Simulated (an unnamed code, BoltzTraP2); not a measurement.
**Carriers in Ga2SbP (invented, CuAu-ordered zincblende type)**

Wanted: the gap, valleys, effective masses and constant-relaxation-time transport of Ga2SbP (invented, CuAu-ordered zincblende type).

Main program and level: unnamed code; DFT PBEsol, scalar-relativistic, plane waves, PAW.

## (1) The structure

The structure is tetragonal, space group P-4m2 (No. 115). The conventional cell has a = 4.050 Å, b = 4.050 Å, c = 5.727 Å, α = 90.00°, β = 90.00°, γ = 90.00°. Nearest to P lie 4 Ga at 2.48 Å. Sb has 4 Ga at 2.48 Å nearest. Nearest to Ga lie 2 Sb at 2.48 Å and 2 P at 2.48 Å. Farther neighbours are not listed.

## (2) A first look on a coarse mesh

A coarse mesh with broad smearing shows cheaply whether there is a gap and how far the cell is from rest. The later settings follow from it.

File input.yaml:

```yaml
crystal:
  lattice:
    - [4.04982, 0.0, 0.0]
    - [0.0, 4.04982, 0.0]
    - [0.0, 0.0, 5.72731]
  atoms:
    - { symbol: P, position: [0.0, 0.0, 0.0] }
    - { symbol: Sb, position: [0.5, 0.5, 0.5] }
    - { symbol: Ga, position: [0.0, 0.5, 0.25] }
    - { symbol: Ga, position: [0.5, 0.0, 0.75] }
kpoints:
  mp_grid: { grid: [4, 4, 4] }
hamiltonian:
  xc: pbesol
scf:
  occupations: { method: gaussian, width: 0.1 }
output:
  forces: true
  stress: true
  eigenvalues: true
```

Run with:

```bash
$ dft run input.yaml --threads 2 --pin off --max-ram 5120MiB --backend cpu --events-out ev --progress --plain --runs-dir out
```

Numbers of over 12 decimals in the logs are rounded to 6 here.

The program printed:

```text
Engine: dft, x86_64-unknown-linux-gnu
Pseudopotentials: kind: paw
Pseudopotential: P, paw, valence charge 5, recommended cutoff 420 eV (normal), P.paw
Pseudopotential: Sb, paw, valence charge 15, recommended cutoff 420 eV (normal), Sb.paw
Pseudopotential: Ga, paw, valence charge 13, recommended cutoff 420 eV (normal), Ga.paw
Functional definition: PBEsol
  exchange = pbesol_x
  correlation = pbesol_c
Crystal: 4 atoms, lattice volume = 93.934 Å³
Basis set: ecut = 420 eV, 1875 PW (Γ), exchange–correlation on 60×60×80 points (8 copies of the dense FFT grid, shifted against one another)
Bands: 28, of which v1, the nominal top of the filled ones, is band 23 counted from 1 (22 counted from 0)
Symmetry: 8 space group operations
Space group: P-4m2 (ITA 115), of the structure as read, at distance tolerance 4.5e-5 Å
k-points: 18 of 64 (time reversal used)
Non-local potential: P, projectors of the file, l = 0: 2, l = 1: 2, l = 2: 2
Non-local potential: Sb, projectors of the file, l = 0: 2, l = 1: 2, l = 2: 2, l = 3: 2
Non-local potential: Ga, projectors of the file, l = 0: 2, l = 1: 2, l = 2: 3, l = 3: 1
PAW form: soft (Blöchl's): semilocal exchange-correlation on the pseudo side does not see the compensation charge
PAW frozen core: P, regenerated for the run's functional, and the local potential with it (the file was generated under x = pbe(κ = 0.804, μ = 0.219515), c = pbe(β = 0.066725))
PAW frozen core: Sb, regenerated for the run's functional, and the local potential with it (the file was generated under x = pbe(κ = 0.804, μ = 0.219515), c = pbe(β = 0.066725))
PAW frozen core: Ga, regenerated for the run's functional, and the local potential with it (the file was generated under x = pbe(κ = 0.804, μ = 0.219515), c = pbe(β = 0.066725))
PAW one-centre angular grid: P, 110 points (default); XC on 64 Gauss nodes
PAW one-centre angular grid: Sb, 590 points (default); XC on 64 Gauss nodes
PAW one-centre angular grid: Ga, 590 points (default); XC on 64 Gauss nodes
Initial density: superposition of atomic densities (neutral atoms: chi_scale 0, normalization atom), corrected by the library's trained network
Initial wavefunctions: pseudopotential atomic-orbital guess
Functional: x = pbesol(κ = 0.804, μ = 0.123457), c = pbesol(β = 0.046)
SCF iter   1: F=—  HF=-14634.852227 eV  |F-HF|=—  |Δ(HF+E_count)|=         —  Δρ=3.51e-3  dr2=2.18e-2  ethr=1.77e-3  ⟨swp⟩=6.8  Hψ=2395  notcnv=0
preconditioner: auto → Resta (q_TF=auto, 2.422 Å⁻¹)  ε∞=3.7  [insulator: Δε(μ)=0.516 eV  Ē_g=13.968 eV  σ=0.100 eV  W_gap=1.00  n_scr=20 (ndim 8)  ℏωp=23.0 eV  f_vac=0.039  D(μ)=0.00/eV (n_scr^D=0)  ε∞_Penn≈3.7]
SCF iter   2: F=—  HF=-14634.842939 eV  |F-HF|=—  |Δ(HF+E_count)|=   9.29e-3  Δρ=1.59e-3  dr2=3.18e-3  ethr=4.73e-5  ⟨swp⟩=2.2  Hψ=892  notcnv=0
SCF iter   3: F=—  HF=-14634.842384 eV  |F-HF|=—  |Δ(HF+E_count)|=   5.55e-4  Δρ=4.36e-4  dr2=2.53e-4  ethr=6.92e-6  ⟨swp⟩=2.0  Hψ=895  notcnv=0
SCF iter   4: F=—  HF=-14634.842432 eV  |F-HF|=—  |Δ(HF+E_count)|=   4.87e-5  Δρ=1.80e-4  dr2=5.08e-5  ethr=5.51e-7  ⟨swp⟩=3.0  Hψ=912  notcnv=0
SCF iter   5: F=—  HF=-14634.842450 eV  |F-HF|=—  |Δ(HF+E_count)|=   1.72e-5  Δρ=9.06e-5  dr2=6.24e-6  ethr=1.10e-7  ⟨swp⟩=2.0  Hψ=812  notcnv=0
SCF iter   6: F=—  HF=-14634.842449 eV  |F-HF|=—  |Δ(HF+E_count)|=   5.76e-7  Δρ=3.01e-5  dr2=8.70e-7  ethr=1.36e-8  ⟨swp⟩=2.0  Hψ=812  notcnv=0
SCF iter   7: F=-14634.842450 eV  HF=-14634.842450 eV  |F-HF|=9.72e-8  |Δ(HF+E_count)|=   8.21e-7  Δρ=8.45e-6  dr2=6.12e-8  ethr=2.17e-10  ⟨swp⟩=9.1  Hψ=2804  notcnv=0
SCF 1 converged in 7 iterations: F = -14634.842450 eV  dr2 = 6.12e-8
  greatest PAW one-centre occupation: 0.996 electrons in one spin orbital (limit 2), on the Sb atom at site 1 (counted from 0), in its partial waves of l = 2
SCF converged after 7 iterations
Free energy (F): -14634.842450 eV
Harris-Foulkes:  -14634.842450 eV  (|F-HF|=9.72e-8)
Internal energy: -14634.842446 eV  (E = F + TS)
E sigma→0 (E₀):  -14634.842448 eV
Entropy (-TS):   -0.000004 eV (-0.001 meV/atom)
Fermi energy:    8.112302 eV
--- Per-component energies (eV) ---
  E_band       = -306.773721
  E_kinetic    = 511.728342
  E_local      = -6216.724479  (includes V_loc(G=0)·N_el)
  E_nonlocal   = 1250.824450
  E_hartree    = 2874.158936
  E_xc         = -336.282223
  E_vxc        = -274.609491  (∫ρ·V_xc dr)
  E_paw        = -8953.864048  (= ΣΔE_a)
  E_vpaw       = -1326.308451  (= ΣTr[D̂ρ^β])
  E_aug_tail   = -0.000251  (compensation charges beyond the density's cutoff)
  E_ewald      = -3766.787081
  E_core_change = 2.103909  (= ΣΔE_core)
  E_smearing   = -0.000004  (= −TS)
  E_closure    = 0.000000  (closes the sum)
  Σ components = -14634.842450   (vs F -14634.842450, Δ=0.00e0)
--- Forces (eV/Å), atoms counted from 1 ---
  atom   1  P     -0.00000000     0.00000000     0.00000000
  atom   2  Sb    -0.00000000     0.00000000     0.00000000
  atom   3  Ga     0.00000000     0.00000000    -2.09363310
  atom   4  Ga     0.00000000     0.00000000     2.09363310
  max |Σ_I F_I| component: 4.16e-17 eV/Å
--- Stress (GPa, compression-positive) ---
        3.853881       0.000000      -0.000000
        0.000000       3.853881       0.000000
       -0.000000       0.000000       2.152642
  P = ⅓ Tr σ = 3.2868 GPa (32.868 kbar)
--- Band table (eV; the first three rows and the last of 18) ---
  k-point 0: bands = [... 19 lower, 5.0817, 7.7663, 7.8504, 7.8504, 8.5838, 9.1168, 9.4507, 11.0806, ... 1 higher]
  k-point 1: bands = [... 19 lower, 5.3370, 6.0506, 7.1459, 7.1459, 8.8822, 9.8626, 10.1498, 10.8946, ... 1 higher]
  k-point 2: bands = [... 19 lower, 5.9716, 5.9716, 6.1884, 6.1884, 9.3461, 9.3865, 11.0553, 11.0672, ... 1 higher]
  k-point 17: bands = [... 19 lower, 4.2017, 4.2017, 4.3775, 4.3971, 11.6499, 12.0561, 12.0561, 12.4366, ... 1 higher]
```

The job ended after 1.2 s (2 threads of Intel Xeon 6975P-C (Granite Rapids), shared host; peak memory 0.41 GiB; 2.3 s of CPU time).

Reading the cycles: dr2 is the Hartree energy of the density residual (eV), the measure of convergence; HF is the Harris–Foulkes estimate of the energy, which meets the free energy F at convergence.

A gap read on the k-mesh alone can miss the band edges.

Numbers from this step:

* free energy: -14634.8424 eV
* pressure: 3.287 GPa
* energy per atom: -3658.7106 eV
* volume per atom: 23.48 Å³
* VBM k: 0, 0, 0
* CBM k: 0, -0.5, -0.5
* gap on the ground-state mesh: 0.5238 eV
* direct gap on the ground-state mesh: 0.7334 eV

Force by atom:

```tsv
atom	x (eV/Å)	y (eV/Å)	z (eV/Å)	size
P1	0.00	0.00	0.00	0.00
Sb2	0.00	0.00	0.00	0.00
Ga3	0.00	0.00	-2.09	2.09
Ga4	0.00	0.00	2.09	2.09
```

The cell starts compressed (3.3 GPa), and the mesh shows a gap of 0.52 eV.

## (3) Rough relaxation

The start is far from rest, so a rough relaxation on the coarse mesh comes first.

input.yaml, as its differences from that of step 2:

```diff
@@ -11,3 +11,3 @@
 kpoints:
-  mp_grid: { grid: [4, 4, 4] }
+  mp_grid: { grid: [6, 6, 4] }
 hamiltonian:
@@ -20 +20,6 @@
   eigenvalues: true
+relax:
+  adjacent_minimum: "off"
+  f_tol: 0.05
+  max_steps: 80
+  cell: { stress_tol: 0.5 }
```

The program printed:

```text
[...]
Crystal: 4 atoms, lattice volume = 93.934 Å³
Basis set: ecut = 420 eV, 1875 PW (Γ), exchange–correlation on 60×60×80 points (8 copies of the dense FFT grid, shifted against one another)
Bands: 28, of which v1, the nominal top of the filled ones, is band 23 counted from 1 (22 counted from 0)
Symmetry: 8 space group operations
[...]
k-points: 30 of 144 (time reversal used)
[...]
SCF iter   1: F=—  HF=-14634.964996 eV  |F-HF|=—  |Δ(HF+E_count)|=         —  Δρ=3.96e-3  dr2=2.80e-2  ethr=1.77e-3  ⟨swp⟩=6.7  Hψ=3959  notcnv=0
[...]
SCF iter   8: F=-14634.954240 eV  HF=-14634.954240 eV  |F-HF|=4.80e-9  |Δ(HF+E_count)|=   1.40e-7  Δρ=2.56e-6  dr2=6.73e-9  ethr=2.17e-10  ⟨swp⟩=10.0  Hψ=3814  notcnv=0
SCF 1 converged in 8 iterations: F = -14634.954240 eV  dr2 = 6.73e-9
[...]
relax step   1: F+E_penalty+E_count = -14634.95423997 eV  Δ(F+E_penalty+E_count) = +0.000e0 eV  max|allowed force component| = 2.098e0 eV/Å  Δτ_max = 0.0000 Å  P = +3.184 GPa  Ω = 93.934 Å³  (8 SCF iters, dr2 threshold 1.00e-7 eV, accepted)
Crystal: 4 atoms, lattice volume = 97.824 Å³
Basis set: ecut = 420 eV, 1907 PW (Γ), exchange–correlation on 60×60×80 points (8 copies of the dense FFT grid, shifted against one another)
[...]
iter 1 solved again at ethr=1.36e-4 eV; its pass at ethr=3.10e-3 eV (dr2=6.27e-2 eV) is discarded
[...]
SCF iter   7: F=-14635.260215 eV  HF=-14635.260215 eV  |F-HF|=8.59e-8  |Δ(HF+E_count)|=   1.14e-6  Δρ=8.90e-6  dr2=1.33e-7  ethr=8.70e-10  ⟨swp⟩=8.3  Hψ=4110  notcnv=0
SCF 2 converged in 7 iterations: F = -14635.260215 eV  dr2 = 1.33e-7
relax step   2: F+E_penalty+E_count = -14635.26021506 eV  Δ(F+E_penalty+E_count) = -3.060e-1 eV  max|allowed force component| = 4.811e-1 eV/Å  Δτ_max = 0.1932 Å  P = -1.087 GPa  Ω = 97.824 Å³  energy of the carried Pulay correction = -8.425e-4 eV  (7 SCF iters, dr2 threshold 4.00e-7 eV, accepted)
Crystal: 4 atoms, lattice volume = 96.772 Å³
Basis set: ecut = 420 eV, 1891 PW (Γ), exchange–correlation on 60×60×80 points (8 copies of the dense FFT grid, shifted against one another)
[...]
SCF iter   7: F=-14635.286306 eV  HF=-14635.286306 eV  |F-HF|=7.20e-9  |Δ(HF+E_count)|=   8.55e-9  Δρ=6.73e-6  dr2=1.35e-7  ethr=8.70e-10  ⟨swp⟩=6.8  Hψ=3627  notcnv=0
SCF 3 converged in 7 iterations: F = -14635.286306 eV  dr2 = 1.35e-7
relax step   3: F+E_penalty+E_count = -14635.28630596 eV  Δ(F+E_penalty+E_count) = -2.609e-2 eV  max|allowed force component| = 6.070e-2 eV/Å  Δτ_max = 0.0358 Å  P = -0.358 GPa  Ω = 96.772 Å³  energy of the carried Pulay correction = -6.181e-4 eV  (7 SCF iters, dr2 threshold 4.00e-7 eV, accepted)
[...]
relax step   4: F+E_penalty+E_count = -14635.28779690 eV  Δ(F+E_penalty+E_count) = -1.491e-3 eV  max|allowed force component| = 1.301e-2 eV/Å  Δτ_max = 0.0060 Å  P = -0.036 GPa  Ω = 96.312 Å³  energy of the carried Pulay correction = -5.190e-4 eV  (5 SCF iters, dr2 threshold 2.30e-7 eV, accepted)
[...]
SCF iter   4: F=-14635.288345 eV  HF=-14635.288345 eV  |F-HF|=4.20e-9  |Δ(HF+E_count)|=   1.85e-6  Δρ=1.65e-6  dr2=1.47e-9  ethr=8.70e-12  ⟨swp⟩=7.9  Hψ=4212  notcnv=0
SCF 5 converged in 4 iterations: F = -14635.288345 eV  dr2 = 1.47e-9
relax step   5: F+E_penalty+E_count = -14635.28834463 eV  Δ(F+E_penalty+E_count) = -5.477e-4 eV  max|allowed force component| = 1.306e-2 eV/Å  Δτ_max = 0.0000 Å  P = -0.035 GPa  Ω = 96.312 Å³  stress off target by 4.76e-2 GPa  SCF on the basis re-selected at this cell (its energy is not comparable with the rows above)  (4 SCF iters)
basis re-selected at this cell: Δ(F+E_penalty+E_count) = -5.477e-4 eV, ΔP = +0.001 GPa vs the last step (what re-selecting the basis moved, of the pressure what is left beyond the Pulay correction that the steps carried, after the strain that the cell walked since its last selection, with what the two solves' SCF thresholds leave and, on support functions, any second-order correction that the steps lacked; it is no m [...]
SCF converged after 4 iterations
Free energy (F): -14635.288345 eV
[...]
Internal energy: -14635.287386 eV  (E = F + TS)
E sigma→0 (E₀):  -14635.287865 eV
Entropy (-TS):   -0.000958 eV (-0.240 meV/atom)
Fermi energy:    7.761110 eV
[...]
--- Forces (eV/Å), atoms counted from 1 ---
  atom   1  P      0.00000000     0.00000000     0.00000000
  atom   2  Sb     0.00000000     0.00000000     0.00000000
  atom   3  Ga    -0.00000000    -0.00000000    -0.01305645
  atom   4  Ga    -0.00000000    -0.00000000     0.01305645
  max |Σ_I F_I| component: 8.33e-17 eV/Å
--- Stress (GPa, compression-positive) ---
       -0.028863       0.000000       0.000000
        0.000000      -0.028863       0.000000
        0.000000       0.000000      -0.047559
  P = ⅓ Tr σ = -0.0351 GPa (-0.351 kbar)
--- Band table (eV; the first three rows and the last of 30) ---
  k-point 0: bands = [... 19 lower, 4.6334, 7.4443, 7.6895, 7.6895, 7.7925, 8.5483, 9.3403, 10.7885, ... 1 higher]
  k-point 1: bands = [... 19 lower, 4.8198, 5.6202, 7.0739, 7.0739, 8.3903, 9.1650, 9.9737, 10.7676, ... 1 higher]
  k-point 2: bands = [... 19 lower, 5.0933, 5.0933, 6.4907, 6.4907, 8.6053, 9.2100, 10.4258, 11.1959, ... 1 higher]
  k-point 29: bands = [... 19 lower, 3.9807, 3.9807, 4.0948, 4.1952, 11.5806, 11.5806, 11.7282, 12.0812, ... 1 higher]
--- Relaxed structure (4 steps of the walk, 4 accepted, 1 SCFs on fresh bases) ---
  F+E_penalty+E_count = -14635.28834463 eV   max|allowed force component| = 1.306e-2 eV/Å   (the final SCF, on the basis selected at the relaxed cell)
  cell:  # Å, volume = 96.3115 Å³
    - [4.080433, 0.0, 0]
    - [0, 4.080433, 0.0]
    - [0, 0.0, 5.784497]
  atoms:
    - { symbol: P, position: [0, 0.0, 0.0] }
    - { symbol: Sb, position: [0.5, 0.5, 0.5] }
    - { symbol: Ga, position: [0, 0.5, 0.223562] }
    - { symbol: Ga, position: [0.5, 0.0, 0.776438] }
```

It took 11 s on 2 threads; peak memory 0.45 GiB; 21 s of CPU time.

The steps of the relaxation:

```tsv
step	energy less that of the first step (eV)	largest force component (eV/Å)	pressure (GPa)	volume (Å³)
1	0.0000	2.0983	3.18	93.93
2	-0.3060	0.4811	-1.09	97.82
3	-0.3321	0.0607	-0.36	96.77
4	-0.3336	0.0130	-0.04	96.31
5*	-0.3341	0.0131	-0.04	96.31
```

Relaxation steps marked * repeat the geometry before them on a plane-wave basis chosen anew for their cell, so energy and pressure can jump there.

The run keeps the 8 symmetry operations that it works with, so distortions that break them were not tested.

```tsv
conventional cell, symmetrised	before	after	change
a (Å)	4.050	4.080	+0.8 %
b (Å)	4.050	4.080	+0.8 %
c (Å)	5.727	5.784	+1.0 %
volume (Å³/atom)	23.48	24.08	+2.5 %
```

The atoms that moved most (Å, as changes of fractional coordinates times the final cell):

```tsv
atom	dx	dy	dz	length
Ga4	0.000	0.000	0.153	0.153
Ga3	0.000	0.000	-0.153	0.153
```

The relaxed structure:

```xyz
4
Lattice="4.0804 0.0000 0.0000 0.0000 4.0804 0.0000 0.0000 0.0000 5.7845" Properties=species:S:1:pos:R:3 pbc="T T T"
P     0.0000    0.0000    0.0000
Sb    2.0402    2.0402    2.8922
Ga    0.0000    2.0402    1.2932
Ga    2.0402    0.0000    4.4913
```

Numbers from this step:

```yaml
free_energy: -14635.2883 eV
energy_at_zero_smearing: -14635.2879 eV
smearing_term_ts: 9.58e-4 eV
pressure: -0.03509 GPa
energy_per_atom: -3658.8220 eV
volume_per_atom: 24.08 Å³
cbm_k: 0, 0, 0
gap_on_the_ground_state_mesh: 0.1030 eV
direct_gap_on_the_ground_state_mesh: 0.1030 eV
```

The relaxation ends with a largest force component of 0.013 eV/Å and a pressure of -0.04 GPa.

## (4) Relaxing the structure

Band edges move by tens of meV for each per cent of volume, so cell and ions are relaxed before anything is read from the bands.

File input.yaml:

```yaml
crystal:
  lattice:
    - [4.0804334531, 0.0, 0.0]
    - [0.0, 4.0804334531, 0.0]
    - [0.0, 0.0, 5.78449711]
  atoms:
    - { symbol: P, position: [0.0, 0.0, 0.0] }
    - { symbol: Sb, position: [0.5, 0.5, 0.5] }
    - { symbol: Ga, position: [0.0, 0.5, 0.2235622905] }
    - { symbol: Ga, position: [0.5, 0.0, 0.7764377095] }
kpoints:
  mp_grid: { grid: [10, 10, 6] }
hamiltonian:
  xc: pbesol
scf:
  occupations: { method: gaussian, width: 0.01 }
output:
  forces: true
  stress: true
  eigenvalues: true
relax:
  adjacent_minimum: "off"
  f_tol: 0.005
  max_steps: 80
  cell: { stress_tol: 0.05 }
```

The program printed:

```text
[...]
Crystal: 4 atoms, lattice volume = 96.312 Å³
Basis set: ecut = 420 eV, 1891 PW (Γ), exchange–correlation on 60×60×80 points (8 copies of the dense FFT grid, shifted against one another)
Bands: 28, of which v1, the nominal top of the filled ones, is band 23 counted from 1 (22 counted from 0)
Symmetry: 8 space group operations
[...]
k-points: 84 of 600 (time reversal used)
[...]
--- Relaxed structure (2 steps of the walk, 2 accepted, 1 SCFs on fresh bases) ---
[...]
cell:  # Å, volume = 96.2701 Å³
    - [4.075407, 0.0, 0]
    - [0.0, 4.075407, 0.0]
    - [0, 0.0, 5.796284]
  atoms:
    - { symbol: P, position: [0, 0.0, 0] }
    - { symbol: Sb, position: [0.5, 0.5, 0.5] }
    - { symbol: Ga, position: [0, 0.5, 0.223482] }
    - { symbol: Ga, position: [0.5, 0.0, 0.776518] }
[key lines of the parts left out:]
SCF converged after 6 iterations
Free energy (F): -14635.307158 eV
Fermi energy:    7.751605 eV
P = ⅓ Tr σ = -0.0180 GPa (-0.180 kbar)
```

It took 17 s on 2 threads; peak memory 0.56 GiB.

The steps of the relaxation:

```tsv
step	energy less that of the first step (eV)	largest force component (eV/Å)	pressure (GPa)	volume (Å³)
1	0.0000	0.0086	-0.04	96.31
2	-0.0001	0.0014	-0.02	96.27
3*	-0.0001	0.0015	-0.02	96.27
```

Relaxation steps marked * repeat the geometry before them on a plane-wave basis chosen anew for their cell, so energy and pressure can jump there.

Forces are held to the 8 operations that the run works with; a distortion that breaks them can't arise in this run.

```tsv
conventional cell, symmetrised	before	after	change
a (Å)	4.080	4.075	-0.1 %
b (Å)	4.080	4.075	-0.1 %
c (Å)	5.784	5.796	+0.2 %
volume (Å³/atom)	24.08	24.07	-0.0 %
```

Final coordinates:

```xyz
4
Lattice="4.0754 0.0000 0.0000 0.0000 4.0754 0.0000 0.0000 0.0000 5.7963" Properties=species:S:1:pos:R:3 pbc="T T T"
P     0.0000    0.0000    0.0000
Sb    2.0377    2.0377    2.8981
Ga    0.0000    2.0377    1.2954
Ga    2.0377    0.0000    4.5009
```

This step gave:

```
free energy                         : -14635.3072 eV
pressure                            : -0.01804 GPa
energy per atom                     : -3658.8268 eV
volume per atom                     : 24.07 Å³
gap on the ground-state mesh        : 0.09774 eV
direct gap on the ground-state mesh : 0.09774 eV
```

## (5) Tight relaxation

The runs that follow take small differences, which need a base closer to rest than an ordinary relaxation gives.

input.yaml, the sections that differ from step 4:

```yaml
crystal:
  lattice:
    - [4.0754068033, 0.0, 0.0]
    - [0.0, 4.0754068033, 0.0]
    - [0.0, 0.0, 5.7962837541]
  atoms:
    - { symbol: P, position: [0.0, 0.0, 0.0] }
    - { symbol: Sb, position: [0.5, 0.5, 0.5] }
    - { symbol: Ga, position: [0.0, 0.5, 0.2234816181] }
    - { symbol: Ga, position: [0.5, 0.0, 0.7765183819] }
relax:
  adjacent_minimum: "off"
  f_tol: 0.001
  max_steps: 60
  cell: { stress_tol: 0.01 }
# kpoints, hamiltonian, scf, output: as in step 4
```

The program printed:

```text
[...]
Crystal: 4 atoms, lattice volume = 96.270 Å³
Basis set: ecut = 420 eV, 1891 PW (Γ), exchange–correlation on 60×60×80 points (8 copies of the dense FFT grid, shifted against one another)
Bands: 28, of which v1, the nominal top of the filled ones, is band 23 counted from 1 (22 counted from 0)
Symmetry: 8 space group operations
[...]
k-points: 84 of 600 (time reversal used)
[...]
--- Relaxed structure (2 steps of the walk, 2 accepted, 1 SCFs on fresh bases) ---
[...]
cell:  # Å, volume = 96.2446 Å³
    - [4.075459, 0.0, 0]
    - [0.0, 4.075459, 0]
    - [0, 0, 5.794598]
  atoms:
    - { symbol: P, position: [0, 0, 0] }
    - { symbol: Sb, position: [0.5, 0.5, 0.5] }
    - { symbol: Ga, position: [0, 0.5, 0.223467] }
    - { symbol: Ga, position: [0.5, 0, 0.776533] }
[key lines of the parts left out:]
SCF converged after 8 iterations
Free energy (F): -14635.307160 eV
Fermi energy:    7.754985 eV
P = ⅓ Tr σ = -0.0009 GPa (-0.009 kbar)
```

Wall time 18 s (2 threads); peak memory 0.56 GiB.

Little changed from the start: no atom moved by 0.005 Å and no cell edge by 0.1 %.

This step gave:

```yaml
pressure: -8.80e-4 GPa
volume_per_atom: 24.06 Å³
gap_on_the_ground_state_mesh: 0.09879 eV
direct_gap_on_the_ground_state_mesh: 0.09879 eV
```

Between step 4 and this run (other force threshold) the value for the gap on the ground-state mesh moves from 0.0977 eV to 0.0988 eV.

(Continued in part 2 of 3.)

[Launcher and loader lines and one remark on files are left out of these logs.]

[Logs are printed without paths, hosts, clocks, repeated set-up lines and the standing remarks that a program may print on its own settings, such as how far it seeks lower states.]

[Hosts, paths, dates, database ids (printed as entryN), source tags and the programs' standing remarks are cut or masked in the printed files.]
